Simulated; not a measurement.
## From contact to tunnelling in a linear As chain

Aim: how does the conductance of a linear As chain fall as one bond is opened?

Method: DFT PBEsol, plane waves, PAW; relaxation of a chain's period, in the first sound run; inputs show where later runs differ.

**1. The starting structure**

The cell holds 1 atom: 1 As. Cell: a = 7.500 Å, b = 7.500 Å, c = 2.213 Å, α = 90.0°, β = 90.0°, γ = 90.0°. Vacuum lies along a and b. The structure's axis is c.

**2. The relaxed wire**

Band widths follow the bond lengths, so the chain is relaxed first. The atoms and the third cell vector are free; the box across stays fixed as vacuum. Moments are seeded so that a magnetic state can form if it lies lower. A Fermi-Dirac smearing is set since the result may be a metal. The pressure printed is a third of the stress's trace over the whole box, vacuum included; only the stress along the axis is relaxed.

Input file input.yaml:

```yaml
crystal:
  lattice:
    - [7.5, 0.0, 0.0]
    - [0.0, 7.5, 0.0]
    - [0.0, 0.0, 2.2134]
  atoms:
    - { symbol: As, position: [0.5, 0.5, 0.0], spin: 0.3 }
magnetization:
  spin_polarized: true
kpoints:
  mp_grid: { grid: [1, 1, 37] }
scf:
  occupations: { method: fermi_dirac, width: 0.05 }
hamiltonian:
  xc: pbesol
relax:
  cell: { fix: [a, b, alpha, beta, gamma] }
  max_steps: 60
```

On the command line:

```console
$ dft run input.yaml --threads 4 --pin off --max-ram 8192MiB --backend cpu --events-out ev --progress --plain --runs-dir out
```

Numbers of over 12 decimals in the logs are rounded to 6 here.

What it wrote:

```text
Engine: dft, aarch64-unknown-linux-gnu
Pseudopotentials: kind: paw
Pseudopotential: As, paw, valence charge 15, recommended cutoff 420 eV (normal), As.paw
Functional definition: PBEsol
  exchange = pbesol_x
  correlation = pbesol_c
Crystal: 1 atoms, lattice volume = 124.504 Å³
Basis set: ecut = 420 eV, 2463 PW (Γ), exchange–correlation on 108×108×30 points (8 copies of the dense FFT grid, shifted against one another)
Bands: 12, of which v1, the nominal top of the filled ones, is band 8 counted from 1 (7 counted from 0)
Symmetry: 16 space group operations
Space group: P4/mmm (ITA 123), of the structure as read, at distance tolerance 5.0e-5 Å
Magnetic group: BNS 123.339 (UNI 999), of the structure as read, at distance tolerance 5.0e-5 Å
k-points: 19 of 37
Non-local potential: As, projectors of the file, l = 0: 2, l = 1: 2, l = 2: 3, l = 3: 1
PAW form: soft (Blöchl's): semilocal exchange-correlation on the pseudo side does not see the compensation charge
PAW frozen core: As, regenerated for the run's functional, and the local potential with it (the file was generated under x = pbe(κ = 0.804, μ = 0.219515), c = pbe(β = 0.066725))
PAW one-centre angular grid: As, 590 points (default); XC on 64 Gauss nodes
Initial density: superposition of atomic densities (neutral atoms: chi_scale 0, normalization atom)
Starting moments: Σ|m| = 0.3 μB on 1 of 1 site
Initial wavefunctions: pseudopotential atomic-orbital guess
Functional: x = pbesol(κ = 0.804, μ = 0.123457), c = pbesol(β = 0.046)
iter 1 solved again at ethr=7.80e-4 eV; its pass at ethr=3.10e-3 eV (dr2=1.17e-1 eV) is discarded
SCF iter   1: F=—  HF=-4811.694487 eV  |F-HF|=—  |Δ(HF+E_count)|=         —  Δρ=1.07e-2 (↑1.07e-2 ↓1.03e-2)  dr2=1.19e-1  dr2_m=1.11e-1  M=0.046 μB ∫|m|=0.046 μB  β_m=0.30  ethr=7.80e-4  ⟨swp⟩=1.0  Hψ=3487  notcnv=0
preconditioner: auto → LDOS  [metal: Δε(μ)=0.100 eV  Ē_g=10.158 eV  σ=0.050 eV  W_gap=0.43  n_scr=20 (ndim 8)  ℏωp=6.8 eV  f_vac=0.683  D(μ)=0.82/eV (n_scr^D=4)]
spin=Collinear: LDOS preconditioning applied to the charge; magnetization (m = ρ↑ − ρ↓) channel mixes plain (no charge-response kernel on spin).
SCF iter   2: F=—  HF=-4811.675268 eV  |F-HF|=—  |Δ(HF+E_count)|=   1.92e-2  Δρ=7.49e-3 (↑7.49e-3 ↓7.24e-3)  dr2=5.66e-2  dr2_m=5.49e-2  M=0.039 μB ∫|m|=0.039 μB  β_m=0.30  ethr=7.80e-4  ⟨swp⟩=2.0  Hψ=583  notcnv=0
SCF iter   3: F=—  HF=-4811.657558 eV  |F-HF|=—  |Δ(HF+E_count)|=   1.77e-2  Δρ=4.95e-3 (↑4.92e-3 ↓4.95e-3)  dr2=2.43e-3  dr2_m=2.72e-2  M=0.033 μB ∫|m|=0.033 μB  β_m=0.30  ethr=3.77e-4  ⟨swp⟩=2.6  Hψ=763  notcnv=0
SCF iter   4: F=—  HF=-4811.660402 eV  |F-HF|=—  |Δ(HF+E_count)|=   2.84e-3  Δρ=3.49e-3 (↑3.42e-3 ↓3.49e-3)  dr2=9.83e-4  dr2_m=1.35e-2  M=0.027 μB ∫|m|=0.027 μB  β_m=0.30  ethr=1.62e-5  ⟨swp⟩=2.3  Hψ=644  notcnv=0
SCF iter   5: F=—  HF=-4811.661526 eV  |F-HF|=—  |Δ(HF+E_count)|=   1.12e-3  Δρ=2.47e-3 (↑2.39e-3 ↓2.47e-3)  dr2=3.20e-5  dr2_m=6.72e-3  M=0.023 μB ∫|m|=0.023 μB  β_m=0.30  ethr=6.55e-6  ⟨swp⟩=2.0  Hψ=677  notcnv=0
SCF iter   6: F=—  HF=-4811.662063 eV  |F-HF|=—  |Δ(HF+E_count)|=   5.37e-4  Δρ=1.71e-3 (↑1.71e-3 ↓1.71e-3)  dr2=3.77e-6  dr2_m=3.35e-3  M=0.019 μB ∫|m|=0.019 μB  β_m=0.30  ethr=2.14e-7  ⟨swp⟩=2.1  Hψ=722  notcnv=0
SCF iter   7: F=—  HF=-4811.662345 eV  |F-HF|=—  |Δ(HF+E_count)|=   2.82e-4  Δρ=1.21e-3 (↑1.21e-3 ↓1.21e-3)  dr2=4.16e-7  dr2_m=1.67e-3  M=0.016 μB ∫|m|=0.016 μB  β_m=0.30  ethr=2.51e-8  ⟨swp⟩=2.4  Hψ=752  notcnv=0
Mixer restart at iter 7: flushing history
spin-set hold released at iteration 7 (site moments contracting): the magnetisation degrees of freedom join the quasi-Newton model from the next iteration; the mixer history was flushed
SCF iter   8: F=—  HF=-4811.662496 eV  |F-HF|=—  |Δ(HF+E_count)|=   1.51e-4  Δρ=8.60e-4 (↑8.60e-4 ↓8.57e-4)  dr2=2.53e-7  dr2_m=8.41e-4  M=0.014 μB ∫|m|=0.014 μB  β_m=0.65  ethr=2.77e-9  ⟨swp⟩=2.4  Hψ=766  notcnv=0
SCF iter   9: F=—  HF=-4811.662694 eV  |F-HF|=—  |Δ(HF+E_count)|=   1.98e-4  Δρ=6.11e-5 (↑5.86e-5 ↓6.11e-5)  dr2=1.48e-8  dr2_m=4.08e-6  M=0.005 μB ∫|m|=0.005 μB  β_m=0.82  ethr=1.69e-9  ⟨swp⟩=3.0  Hψ=884  notcnv=0
SCF iter  10: F=—  HF=-4811.662714 eV  |F-HF|=—  |Δ(HF+E_count)|=   2.00e-5  Δρ=3.31e-5 (↑3.28e-5 ↓3.31e-5)  dr2=1.03e-8  dr2_m=1.24e-6  M=0.003 μB ∫|m|=0.003 μB  β_m=0.91  ethr=9.90e-11  ⟨swp⟩=5.0  Hψ=1522  notcnv=0
SCF iter  11: F=—  HF=-4811.662719 eV  |F-HF|=—  |Δ(HF+E_count)|=   4.44e-6  Δρ=6.78e-6 (↑6.40e-6 ↓6.78e-6)  dr2=3.36e-8  dr2_m=4.10e-8  M=0.001 μB ∫|m|=0.001 μB  β_m=0.76  ethr=6.88e-11  ⟨swp⟩=5.0  Hψ=1548  notcnv=0
SCF iter  12: F=—  HF=-4811.662719 eV  |F-HF|=—  |Δ(HF+E_count)|=   7.81e-9  Δρ=1.80e-6 (↑1.80e-6 ↓1.80e-6)  dr2=1.53e-10  dr2_m=3.63e-9  M=0.000 μB ∫|m|=0.000 μB  β_m=0.87  ethr=6.88e-11  ⟨swp⟩=4.1  Hψ=1329  notcnv=0
SCF iter  13: F=-4811.662719 eV  HF=-4811.662719 eV  |F-HF|=2.91e-11  |Δ(HF+E_count)|=   1.44e-8  Δρ=1.14e-7 (↑1.14e-7 ↓8.95e-8)  dr2=8.71e-12  dr2_m=1.02e-11  M=0.000 μB ∫|m|=0.000 μB  ethr=1.02e-12  ⟨swp⟩=3.5  Hψ=1186  notcnv=0
WARN: the starting moments were not kept: the SCF closed with an absolute magnetisation of 8.1e-6 μB, where they sum to 0.3 μB in size (1 site). That is at most 0.1 of that sum. Measured as dr2_m measures the in/out step, that magnetisation stands 8.4e-12 eV from none, at or under the dr2_threshold of 1.0e-7 eV: it is no larger than a step whose dr2_m would equal this threshold. The system may hold no moment; this SC [...]
SCF 1 converged in 13 iterations: F = -4811.662719 eV  dr2 = 8.71e-12
  greatest PAW one-centre occupation: 0.999 electrons in one spin orbital (limit 2), on the As atom at site 0 (counted from 0), in its partial waves of l = 2
relax step   1: F+E_penalty+E_count = -4811.66271852 eV  Δ(F+E_penalty+E_count) = +0.000e0 eV  max|allowed force component| = 0.000e0 eV/Å  Δτ_max = 0.0000 Å  P = +1.545 GPa  Ω = 124.504 Å³  fix = [a, b, alpha, beta, gamma]  reactions: a +0.117, b +0.117 GPa  (13 SCF iters, dr2 threshold 1.00e-7 eV, accepted)
Crystal: 1 atoms, lattice volume = 128.435 Å³
Basis set: ecut = 420 eV, 2511 PW (Γ), exchange–correlation on 108×108×30 points (8 copies of the dense FFT grid, shifted against one another)
Initial density: handed on by an earlier stage of this run
Starting moments: Σ|m| = 0.3 μB on 1 of 1 site; this step starts from the density that it was given
Initial wavefunctions: those handed on with the density
iter 1 solved again at ethr=4.19e-5 eV; its pass at ethr=3.10e-3 eV (dr2=6.28e-3 eV) is discarded
[...]
iter 5 did not close the SCF: its close was put off for a magnetic moment that had not settled (scf_convergence_deferred on its scf_iter line)
SCF iter   5: F=-4811.723960 eV  HF=-4811.723960 eV  |F-HF|=4.24e-10  |Δ(HF+E_count)|=   5.41e-8  Δρ=5.14e-7 (↑5.14e-7 ↓5.09e-7)  dr2=4.92e-10  dr2_m=2.02e-10  M=-0.000 μB ∫|m|=0.000 μB  β_m=0.78  ethr=3.32e-10  ⟨swp⟩=2.0  Hψ=1428  notcnv=0
iter 6 did not close the SCF: its close was put off for a magnetic moment that had not settled (scf_convergence_deferred on its scf_iter line)
SCF iter   6: F=-4811.723960 eV  HF=-4811.723960 eV  |F-HF|=1.18e-10  |Δ(HF+E_count)|=  6.17e-10  Δρ=2.36e-7 (↑2.36e-7 ↓2.02e-7)  dr2=8.61e-12  dr2_m=5.33e-11  M=-0.000 μB ∫|m|=0.000 μB  β_m=0.89  ethr=3.28e-12  ⟨swp⟩=1.0  Hψ=1261  notcnv=0
SCF iter   7: F=-4811.723960 eV  HF=-4811.723960 eV  |F-HF|=1.18e-11  |Δ(HF+E_count)|=  1.84e-10  Δρ=6.57e-8 (↑6.42e-8 ↓6.57e-8)  dr2=1.91e-13  dr2_m=4.93e-12  M=-0.000 μB ∫|m|=0.000 μB  ethr=1.00e-12  ⟨swp⟩=1.0  Hψ=1226  notcnv=0
the starting moments were not kept: the SCF closed with an absolute magnetisation of 6.1e-6 μB, where they sum to 0.3 μB in size (1 site). That is at most 0.1 of that sum. Measured as dr2_m measures the in/out step, that magnetisation stands 5.0e-12 eV from none, at or under the dr2_threshold of 1.0e-7 eV: it is no larger than a step whose dr2_m would equal this threshold.
SCF 3 converged in 7 iterations: F = -4811.723960 eV  dr2 = 1.91e-13
relax step   3: F+E_penalty+E_count = -4811.72396036 eV  Δ(F+E_penalty+E_count) = -1.654e-3 eV  max|allowed force component| = 0.000e0 eV/Å  Δτ_max = 0.0000 Å  P = +0.125 GPa  Ω = 129.122 Å³  energy of the carried Pulay correction = -1.074e-4 eV  fix = [a, b, alpha, beta, gamma]  reactions: a +0.120, b +0.120 GPa  (7 SCF iters, dr2 threshold 1.00e-7 eV, accepted)
[...]
relax step   4: F+E_penalty+E_count = -4811.72403999 eV  Δ(F+E_penalty+E_count) = -7.963e-5 eV  max|allowed force component| = 0.000e0 eV/Å  Δτ_max = 0.0000 Å  P = +0.085 GPa  Ω = 129.303 Å³  energy of the carried Pulay correction = -1.115e-4 eV  fix = [a, b, alpha, beta, gamma]  reactions: a +0.120, b +0.120 GPa  (5 SCF iters, dr2 threshold 4.65e-8 eV, accepted)
Basis set: ecut = 420 eV, 2527 PW (Γ), exchange–correlation on 108×108×32 points (8 copies of the dense FFT grid, shifted against one another)
Initial wavefunctions: pseudopotential atomic-orbital guess (no wavefunctions were taken with the density)
iter 1 solved again at ethr=4.71e-7 eV; its pass at ethr=3.10e-3 eV (dr2=7.06e-5 eV) is discarded
SCF iter   1: F=—  HF=-4811.724153 eV  |F-HF|=—  |Δ(HF+E_count)|=         —  Δρ=9.98e-6 (↑9.94e-6 ↓9.98e-6)  dr2=5.17e-8  dr2_m=1.49e-11  M=-0.000 μB ∫|m|=0.000 μB  β_m=0.30  ethr=4.71e-7  ⟨swp⟩=2.9  Hψ=3912  notcnv=0
eigensolver tolerance schedule: the retry pair's looser diagonalisation over-reported the residual by 1366.45 of it (diagonalisation noise at 0.26 of the residual, at the tolerance the schedule requests for it); recorded, not acted on — ethr = c·dr2/N_el stays at c = 1.0e-1
preconditioner: auto → Resta (q_TF=auto, 1.905 Å⁻¹)  ε∞=1.4  [insulator: Δε(μ)=0.404 eV  Ē_g=11.115 eV  σ=0.050 eV  W_gap=0.64  n_scr=20 (ndim 8)  ℏωp=7.3 eV  f_vac=0.700  D(μ)=1.06/eV (n_scr^D=8)  ε∞_Penn≈1.4  vacuum switching on, ρ_ref=9.0e-3 e/Å³]
spin=Collinear: Resta preconditioning applied to the charge; magnetization (m = ρ↑ − ρ↓) channel mixes plain (no charge-response kernel on spin).
SCF iter   2: F=—  HF=-4811.724166 eV  |F-HF|=—  |Δ(HF+E_count)|=   1.36e-5  Δρ=7.22e-6 (↑7.18e-6 ↓7.22e-6)  dr2=3.45e-8  dr2_m=1.04e-11  M=-0.000 μB ∫|m|=0.000 μB  β_m=0.47  ethr=3.44e-10  ⟨swp⟩=2.3  Hψ=761  notcnv=0
SCF iter   3: F=—  HF=-4811.724176 eV  |F-HF|=—  |Δ(HF+E_count)|=   9.79e-6  Δρ=2.26e-6 (↑2.24e-6 ↓2.26e-6)  dr2=4.15e-9  dr2_m=3.58e-12  M=-0.000 μB ∫|m|=0.000 μB  β_m=0.55  ethr=2.30e-10  ⟨swp⟩=2.0  Hψ=744  notcnv=0
SCF iter   4: F=—  HF=-4811.724176 eV  |F-HF|=—  |Δ(HF+E_count)|=   2.39e-7  Δρ=3.82e-7 (↑3.68e-7 ↓3.82e-7)  dr2=1.91e-10  dr2_m=1.18e-12  M=-0.000 μB ∫|m|=0.000 μB  β_m=0.64  ethr=2.77e-11  ⟨swp⟩=2.0  Hψ=560  notcnv=0
SCF iter   5: F=-4811.724177 eV  HF=-4811.724177 eV  |F-HF|=5.46e-12  |Δ(HF+E_count)|=   8.25e-7  Δρ=3.75e-8 (↑2.52e-8 ↓3.75e-8)  dr2=3.10e-12  dr2_m=3.66e-13  M=-0.000 μB ∫|m|=0.000 μB  ethr=1.00e-12  ⟨swp⟩=4.1  Hψ=1965  notcnv=0
the starting moments were not kept: the SCF closed with an absolute magnetisation of 1.6e-6 μB, where they sum to 0.3 μB in size (1 site). That is at most 0.1 of that sum. Measured as dr2_m measures the in/out step, that magnetisation stands 3.5e-13 eV from none, at or under the dr2_threshold of 1.0e-11 eV: it is no larger than a step whose dr2_m would equal this threshold.
SCF 5 converged in 5 iterations: F = -4811.724177 eV  dr2 = 3.10e-12
relax step   5: F+E_penalty+E_count = -4811.72417729 eV  Δ(F+E_penalty+E_count) = -1.373e-4 eV  max|allowed force component| = 0.000e0 eV/Å  Δτ_max = 0.0000 Å  P = +0.086 GPa  Ω = 129.303 Å³  fix = [a, b, alpha, beta, gamma]  reactions: a +0.121, b +0.121 GPa  stress off target by 1.58e-2 GPa on what of the cell is left free  SCF on the basis re-selected at this cell (its energy is not comparable with the rows above)  (5 SCF iters)
basis re-selected at this cell: Δ(F+E_penalty+E_count) = -1.373e-4 eV, ΔP = +0.001 GPa vs the last step (what re-selecting the basis moved, of the pressure what is left beyond the Pulay correction that the steps carried, after the strain that the cell walked since its last selection, with what the two solves' SCF thresholds leave and, on support functions, any second-order correction that the steps lacked; it is no measure of the basis error at this ecutwfc). The dense FFT grid was sized anew with the basis: this SCF ran on 54×54×16 points, the steps before it on 54×54×15, so part of this shift can come from that change (see relax.cell in the input reference). [rest of the remark cut]
SCF converged after 5 iterations
Magnetization: -0.0000 μB (7.5000 up, 7.5000 down)
Absolute magnetization: 0.0000 μB (∫|ρ↑−ρ↓|, with the PAW one-centre terms)
Spin contamination: 0.0000 ħ² per cell (⟨S²⟩ above its minimum at these occupations)
Per-site moments (μB) at R_I (Å): [(-5.541089432663041e-7, 0.948221)]
Free energy (F): -4811.724177 eV
Harris-Foulkes:  -4811.724177 eV  (|F-HF|=5.46e-12)
Internal energy: -4811.716321 eV  (E = F + TS)
E sigma→0 (E₀):  -4811.720249 eV
Entropy (-TS):   -0.007856 eV (-7.856 meV/atom)
Fermi energy:    -2.643705 eV
--- Per-component energies (eV) ---
  E_band       = -422.434594
  E_kinetic    = 101.521011
  E_local      = -4054.290869  (includes V_loc(G=0)·N_el)
  E_nonlocal   = -668.527483
  E_hartree    = 2021.895462
  E_xc         = -77.216548
  E_vxc        = -77.155418  (∫ρ·V_xc dr)
  E_paw        = -1792.282400  (= ΣΔE_a)
  E_vpaw       = 232.227139  (= ΣTr[D̂ρ^β])
  E_aug_tail   = 0.000008  (compensation charges beyond the density's cutoff)
  E_ewald      = -343.781932
  E_core_change = 0.966429  (= ΣΔE_core)
  E_smearing   = -0.007856  (= −TS)
  E_closure    = -0.000000  (closes the sum)
  Σ components = -4811.724177   (vs F -4811.724177, Δ=0.00e0)
--- Forces (eV/Å), atoms counted from 1 ---
  atom   1  As     0.00000000    -0.00000000    -0.00000000
  max |Σ_I F_I| component: 1.10e-29 eV/Å
--- Stress (GPa, compression-positive) ---
        0.120508      -0.000000      -0.000000
       -0.000000       0.120508       0.000000
       -0.000000       0.000000       0.015759
  P = ⅓ Tr σ = 0.0856 GPa (0.856 kbar)
--- Relaxed structure (4 steps of the walk, 4 accepted, 1 SCFs on fresh bases) ---
  F+E_penalty+E_count = -4811.72417729 eV   max|allowed force component| = 0.000e0 eV/Å   (the final SCF, on the basis selected at the relaxed cell)
  cell:  # Å, volume = 129.3028 Å³
    - [7.5, 0.0, 0.0]
    - [0.0, 7.5, 0.0]
    - [0.0, 0.0, 2.298717]
  atoms:
    - { symbol: As, position: [0.5, 0.5, 0.0] }
```

Elapsed: 4.5 s, on 4 threads of Arm Neoverse V2, shared host; peak memory 0.38 GiB.

Step by step:

| step | energy less that of the first step (eV) | largest force component (eV/Å) | pressure (GPa) | volume (Å³) |
| --- | --- | --- | --- | --- |
| 1 | 0.0000 | 0.0000 | 1.54 | 124.50 |
| 2 | -0.0596 | 0.0000 | 0.30 | 128.44 |
| 3 | -0.0612 | 0.0000 | 0.13 | 129.12 |
| 4 | -0.0613 | 0.0000 | 0.08 | 129.30 |
| 5* | -0.0615 | 0.0000 | 0.09 | 129.30 |

Relaxation steps marked * repeat the geometry before them on a plane-wave basis chosen anew for their cell, so energy and pressure can jump there.

| cell as run | before | after | change |
| --- | --- | --- | --- |
| c (Å) | 2.213 | 2.299 | +3.9 % |

The relaxed structure:

```
As
1.0
     7.50000    0.00000    0.00000
     0.00000    7.50000    0.00000
     0.00000    0.00000    2.29872
As
1
Direct
  0.50000 0.50000 0.00000
```

Numbers from this step:

- energy at zero smearing: -4811.7202 eV
- cell length along the wire: 2.299 Å

The cell's length comes to 2.299 Å with no moment.

**3. The perfect wire**

This step: DFT PBEsol, plane waves, PAW; channels and complex bands of a perfect chain.

At the relaxed period the Bloch states of the perfect chain are found at each energy: those that move forward count the open channels, and those that decay describe how a disturbance dies away inside the wire itself. An energy step of 0.035 eV is under the 0.039 eV that the program asks for its thermal average at 300 K.

input.yaml, the sections that differ from step 2:

```yaml
crystal:
  lattice:
    - [7.5, 0.0, 0.0]
    - [0.0, 7.5, 0.0]
    - [0.0, 0.0, 2.2987171267]
  atoms:
    - { symbol: As, position: [0.5, 0.5, 0.0] }
kpoints:
  mp_grid: { grid: [1, 1, 35] }
output:
  transmission:
    e_range: [-2, 2]
    de: 0.035
    kmesh: [1, 1]
    reduced_basis: true
    leads: [[0, 0]]
# scf, hamiltonian: as in step 2
# magnetization: removed
# relax: removed
```

What it wrote:

```text
[...]
Crystal: 1 atoms, lattice volume = 129.303 Å³
Basis set: ecut = 420 eV, 2527 PW (Γ)
Bands: 12, of which v1, the nominal top of the filled ones, is band 8 counted from 1 (7 counted from 0)
Symmetry: 16 space group operations
[...]
k-points: 18 of 35
[...]
SCF iter   1: F=—  HF=-4811.727008 eV  |F-HF|=—  |Δ(HF+E_count)|=         —  Δρ=1.08e-3  dr2=1.59e-3  ethr=1.77e-3  ⟨swp⟩=5.8  Hψ=1255  notcnv=0
[...]
SCF iter   6: F=-4811.727714 eV  HF=-4811.727714 eV  |F-HF|=3.09e-10  |Δ(HF+E_count)|=   1.30e-8  Δρ=1.30e-6  dr2=4.21e-9  ethr=2.18e-10  ⟨swp⟩=1.9  Hψ=699  notcnv=0
SCF 1 converged in 6 iterations: F = -4811.727714 eV  dr2 = 4.21e-9
[...]
transmission: 3 of 18 steps passed
transmission: 6 of 18 steps passed
[...]
transmission: 18 of 18 steps passed
SCF converged after 6 iterations
Free energy (F): -4811.727714 eV
[...]
Internal energy: -4811.720082 eV  (E = F + TS)
E sigma→0 (E₀):  -4811.723898 eV
Entropy (-TS):   -0.007631 eV (-7.631 meV/atom)
Fermi energy:    -2.735971 eV
[...]
--- Band table (eV; the first three rows and the last of 18) ---
  k-point 0: bands = [... 4 lower, -38.1221, -15.3735, -5.0113, -5.0113, 1.0234, 2.7077, 3.8584, 4.3525]
  k-point 1: bands = [... 4 lower, -38.1233, -15.3510, -4.9880, -4.9880, 1.0458, 2.7308, 3.8812, 4.3756]
  k-point 2: bands = [... 4 lower, -38.1267, -15.2835, -4.9182, -4.9182, 1.1130, 2.8000, 3.9499, 4.4448]
  k-point 17: bands = [... 4 lower, -38.0498, -8.8181, -7.7644, 0.1627, 0.1627, 5.0124, 5.0124, 7.6866]
--- Transmission ---
  basis      : 497 plane waves across, 3 finite elements along
  points     : 1, standing for a mesh of 1 x 1
  filling    : by the input's occupations and mesh, since the crystals that have channels conduct as metals do. If one of these is a semiconductor, that mesh has misplaced its level
  energies   : 115 from -2.000000 to 1.990000 eV about the Fermi level, 0.035000 eV apart; the leads are filled to 0.000000 eV, and channels, transmission and decay are at -0.005000 eV
  crystal 0  : As1, at the sites [0, 0], period 2.2987 Å: whole cells are its period
    offset         : up to 0.0000 Å between an atom of the period and one for which it stands
    filled         : 51.2 meV under the level at which it is neutral
    channels       : 3.000000e0 a spin
    conductance    : 4.1323e14 S/m² at 300 K; may be off by some 0.0 % by where its bands' edges are placed, 0.0 % from the distance to neutral
```

The job ended after 5.2 s (4 threads; peak memory 0.41 GiB; 17 s of CPU time).

The column dr2 measures how far the density is from self-consistency, as an energy; F and HF (Harris–Foulkes) agree once it is small.

Numbers from this step:

```
energy at zero smearing                                  : -4811.7239 eV
channels at the energy nearest the Fermi level, one spin : 3
conductance of the lead as this run defines it           : 3.000 G₀
band gap                                                 : 0 eV
```

The open channels of the lead, one spin stays at 3 for energy from -2 to 1.99 eV.

The slowest values at each energy, most degenerate partners merged, listed up to 1.5 1/Å. The Im kz of the slowest decaying states by energy, zero at the Fermi level:

| energy (eV) | decay 1 (Å⁻¹) | decay 2 (Å⁻¹) | decay 3 (Å⁻¹) | decay 4 (Å⁻¹) |
| --- | --- | --- | --- | --- |
| -2.000 | 1.24 | 1.40 | - | - |
| -1.790 | 1.22 | 1.38 | 1.50 | - |
| -1.615 | 1.20 | 1.37 | 1.48 | - |
| -1.405 | 1.17 | 1.35 | 1.46 | 1.49 |
| -1.195 | 1.15 | 1.32 | 1.44 | 1.47 |
| -0.985 | 1.13 | 1.30 | 1.42 | 1.45 |
| -0.810 | 1.10 | 1.29 | 1.40 | 1.43 |
| -0.600 | 1.08 | 1.26 | 1.38 | 1.41 |
| -0.390 | 1.05 | 1.24 | 1.36 | 1.39 |
| -0.215 | 1.03 | 1.22 | 1.35 | 1.38 |
| -0.005 | 1.00 | 1.20 | 1.33 | 1.36 |
| 0.205 | 0.975 | 1.18 | 1.30 | 1.34 |
| 0.415 | 0.946 | 1.15 | 1.28 | 1.32 |
| 0.590 | 0.921 | 1.13 | 1.26 | 1.30 |
| 0.800 | 0.890 | 1.11 | 1.24 | 1.28 |
| 1.010 | 0.858 | 1.08 | 1.22 | 1.26 |
| 1.185 | 0.830 | 1.06 | 1.20 | 1.24 |
| 1.395 | 0.796 | 1.03 | 1.18 | 1.22 |
| 1.605 | 0.760 | 1.01 | 1.15 | 1.20 |
| 1.815 | 0.722 | 0.979 | 1.13 | 1.17 |

By hand: the program gives 4.1323 × 10^14 S/m² over the cell's cross-section of 56.25 Å² = 5.625 × 10^-19 m², so one cell conducts 2.324 × 10^-4 S. Divided by G0 = 2e²/h = 7.748 × 10^-5 S this is 3.00 G0, a resistance of 4.30 kΩ.

At the computed energy nearest the Fermi level there are 3 channels a spin, and the thermal average gives 3.00 G₀.

[end of part 1 of 4]

[Logs are printed without paths, hosts, clocks, repeated set-up lines and the standing remarks that a program may print on its own settings, such as how far it seeks lower states.]

[Hosts, paths, dates, database ids (printed as entryN), source tags and the programs' standing remarks are cut or masked in the printed files.]
